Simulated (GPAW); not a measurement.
# A GW chain in GPAW: TlSe (GaSe-type monolayer), part 2 of 2

Aim: the G0W0 gap of TlSe (GaSe-type monolayer) on LDA, step by step.

GPAW 26.7.0; LDA and many-body steps on it, plane waves. Known limits of the many-body steps: not at the basis limit; no spin-orbit coupling.

So far. Step 3 (Ground state): The gap is indirect, with the least direct gap 0.07 eV higher. Step 4 (Empty states on the mesh, 6×6×1 mesh, 250 bands): On this mesh the gap is 0.876 eV.

### Step 5. Screening and self-energy, 6×6×1 mesh, 111 bands, screening to 36 eV

Now the one-shot GW correction: screening in the RPA, then the self-energy of the levels asked for.

This step: G0W0 on LDA, plane waves, PAW.

Contents of run.py:

```python
import json
import numpy as np
from gpaw.mpi import world
from gpaw.response.g0w0 import G0W0

gw = G0W0('full.gpw',
    filename='gw',
    kpts=[0, 1],
    bands=(17, 21),
    ecut=36,
    nbands=111,
    truncation='2D',
    integrate_gamma='sphere',
    q0_correction=True,
    frequencies={'type': 'nonlinear', 'domega0': 0.15, 'omega2': 15.0},
    eta=0.1,
    nblocksmax=True)
gw.calculate()
res = {mode: {k: v for k, v in r.items() if k != 'sigma_eskwn'}
       for mode, r in gw.all_results.items()}

if world.rank == 0:
    with open('result.json', 'w') as f:
        json.dump(res, f, default=lambda x: x.tolist())
```

Launch:

```bash
> mpirun -n 8 gpaw python run.py
```

Numbers of over 12 decimals in the logs are rounded to 6 here.

The program printed:

```text
Using integrator: PointIntegrator
NonLinearFrequencyDescriptor(from 0.000 to 45.938 eV, 136 points)
Nonperiodic BCs:  [False False  True]
Using integrator: PointIntegrator
NonLinearFrequencyDescriptor(from 0.000 to 45.938 eV, 136 points)
Nonperiodic BCs:  [False False  True]
Applying analytical 2D correction to W:
    Evaluating Gamma point contribution to W on a 25x25x1 grid
  ___  _ _ _
 |   || | | |
 | | || | | |
 |__ ||_____|
 |___|

BZ k-points: Symmetries present (total): 12

  [... matrices ...]
36 k-points: 6 x 6 x 1 Monkhorst-Pack grid + [1/12,1/12,0.000000]
7 k-points in the irreducible part of the Brillouin zone
       k-points in crystal coordinates                weights
   0:     0.00000000    0.00000000    0.00000000          1/36
   1:     0.16666667    0.00000000    0.00000000          6/36
   2:     0.33333333   -0.16666667    0.00000000          6/36
   3:     0.33333333    0.00000000    0.00000000          6/36
   4:     0.33333333    0.33333333    0.00000000          2/36
   5:     0.50000000    0.33333333    0.00000000         12/36
   6:     0.50000000    0.50000000    0.00000000          3/36

Distributing spins, k-points and bands (1 x 2 x 4) over 1 process
Number of blocks: 8

Quasi particle states:
k-points (IBZ indices): [0, 1]
Band range: (17, 21)
  [... matrices ...]
Computational parameters:
Plane wave cut-off: 36 eV
Number of bands: 111
Coulomb cutoff: 2D
Broadening: 0.1 eV

fxc modes: GW
Kernel: RPA
Using full-frequency real axis integration
Summing all q:

Calculating screened Coulomb potential
2D Coulomb truncation
NonLinearFrequencyDescriptor(from 0.000 to 45.938 eV, 136 points)
Removing empty qpoint cache files...

Calculating chi0 body with:
    Ground state adapter containing:
    Number of spins: 1
    Number of kpoints: 36
    Number of irreducible kpoints: 7
    Number of completely occupied states: 19
    Number of partially occupied states: 19
    Occupied states memory: 9.27734375 M / cpu

    Linear response parametrization:
    q_c: [1.3877787807814457e-17, 1.3877787807814457e-17, 0.0]
    Number of frequency points: 136
    Planewave cutoff: 36.0
    Number of bands: 111
    Number of planewaves: 93
    Broadening (eta): 0.1
    comm.size: 8
    kncomm.size: 1
    blockcomm.size: 8

    Memory estimate of potentially large arrays:
        chi0_wGG: 2.243546 M / cpu
Integrating chi0 body.

Symmetries of q_c:
    Direct symmetries (Uq -> q): 12
    Indirect symmetries (TUq -> q): 12
In total 24 allowed symmetries.

  [... matrices ...]
7 groups of equivalent kpoints. 80.555556% reduction.

Integral kind: spectral function
Integrating chi0 head and wings.

Symmetries of q_c:
    Direct symmetries (Uq -> q): 12
    Indirect symmetries (TUq -> q): 12
In total 24 allowed symmetries.

  [... matrices ...]
7 groups of equivalent kpoints. 80.555556% reduction.

Integral kind: spectral function wings

Calculating chi0 body with:
    Ground state adapter containing:
    Number of spins: 1
    Number of kpoints: 36
    Number of irreducible kpoints: 7
    Number of completely occupied states: 19
    Number of partially occupied states: 19
[... the further q-points ...]

Results:
f:      Occupation numbers
eps:     KS-eigenvalues [eV]
vxc:     KS vxc [eV]
exx:     Exact exchange [eV]
sigma:   Self-energies [eV]
dsigma:  Self-energy derivatives
Z:       Renormalization factors
qp:      QP-energies [eV]

k-point 0 (0): (0.000, 0.000, 0.000)                GW
band       f     eps     vxc     exx   sigma  dsigma       Z      qp
                                                                   GW
  17   1.000  -1.042 -16.516 -18.291   2.023  -0.405   0.712  -0.866
  18   1.000  -0.909 -14.151 -15.692   1.512  -0.396   0.716  -0.931
  19   0.000   0.038 -14.432 -11.557  -1.445  -0.356   0.737   1.093
  20   0.000   1.587 -12.948  -8.901  -2.549  -0.324   0.755   2.718

k-point 1 (1): (0.167, 0.000, 0.000)                GW
band       f     eps     vxc     exx   sigma  dsigma       Z      qp
                                                                   GW
  17   1.000  -1.317 -16.215 -18.120   2.097  -0.410   0.709  -1.180
  18   1.000  -0.838 -14.496 -16.031   1.569  -0.384   0.723  -0.814
  19   0.000   0.920 -15.758 -12.378  -1.679  -0.373   0.729   2.160
  20   0.000   2.414 -12.899  -8.640  -2.752  -0.345   0.744   3.534
```

Run time: 57 s. Hardware: 8 MPI ranks of Arm Neoverse N1, shared host; peak memory 2.9 GiB.

Numbers from this step:

```yaml
g0w0_gap_on_the_points_computed: 1.907 eV
least_direct_g0w0_gap_on_the_computed_points: 1.958 eV
z_at_the_valence_top: 0.7225
z_at_the_conduction_bottom: 0.7372
starting_gap_on_the_mesh: 0.8763 eV
k_of_the_valence_top: 0.1667, 0, 0
k_of_the_conduction_bottom: 0, 0, 0
```

The gap on the mesh goes from 0.88 eV to 1.91 eV, a correction of +1.03 eV.

Limits: finite bands, cutoff and mesh; no spin-orbit coupling. v1 is the top filled band, c1 the lowest empty one. Levels before and after the correction, in eV, zero at the valence-band top of each column:

```
           conduction bottom  valence top
Kohn-Sham               0.88         0.00
     G0W0               1.91         0.00
```

```
                    level  energy (eV)
Kohn-Sham            Γ v2       -0.204
Kohn-Sham            Γ v1       -0.071
Kohn-Sham            Γ c1        0.876
Kohn-Sham            Γ c2        2.425
Kohn-Sham  (0.167 0 0) v2       -0.479
Kohn-Sham  (0.167 0 0) v1        0.000
Kohn-Sham  (0.167 0 0) c1        1.758
Kohn-Sham  (0.167 0 0) c2        3.252
     G0W0            Γ v2       -0.052
     G0W0            Γ v1       -0.117
     G0W0            Γ c1        1.907
     G0W0            Γ c2        3.532
     G0W0  (0.167 0 0) v2       -0.367
     G0W0  (0.167 0 0) v1        0.000
     G0W0  (0.167 0 0) c1        2.974
     G0W0  (0.167 0 0) c2        4.348
```

### Step 6. Where the time went

Times are wall times on 8 MPI ranks of Arm Neoverse N1, shared host, good to a factor of about two.

```
                     step     time  share  memory (GiB)
               relaxation  2.4 min   44 %           2.1
             ground state     11 s    3 %           1.4
 empty states on the mesh    2 min   36 %           1.8
screening and self-energy     57 s   17 %           2.9
```

### Step 7. Summary of results

| Quantity | Value |
| --- | --- |
| LDA gap | 0.87 eV, indirect |
| G0W0 gap on the mesh | 1.91 eV |
| GW settings | 6×6×1 mesh, 111 bands, screening to 36 eV, full frequency, Hilbert transform |
| known limits | not at the basis limit; no spin-orbit coupling |

**Reading.** G0W0 moves the gap on the mesh from 0.88 eV to 1.91 eV (+1.03 eV), with Z of 0.72 and 0.74 at the edges. Only 2 of the mesh's irreducible points were corrected, so a valley elsewhere could overtake. Bands and cutoff are finite, so the gap is not at the basis limit. The miss can reach some tenths of an eV and take either sign; the mesh is an error of its own. These stock PAW sets were not made for GW; the filled d or f shell of Se lies in the frozen core, which bears on start and correction. In the G0W0 run levels were corrected at 2 k points alone, so a gap called «on the mesh» is the least over those, and an edge elsewhere would be missed. Mesh or cutoff lie under what a gap needs, so these runs test behaviour and cost; their gaps are not to be quoted. Where an edge is built on 6p states of lead, bismuth or thallium, scalar-relativistic gaps usually stand too wide, by a few tenths to over one eV. The many-body steps are scalar-relativistic: spin-orbit coupling is not in them.

[Paths, hosts, dates, memory and timing lines, banners, echoed tables and standing remarks are left out of the program output.]

[Logs are printed without paths, hosts, clocks, repeated set-up lines and the standing remarks that a program may print on its own settings, such as how far it seeks lower states.]

[Runs of the session that timed out or met a known fault of the program may be left out.]

[Hosts, paths, dates, database ids (printed as entryN), source tags and the programs' standing remarks are cut or masked in the printed files.]
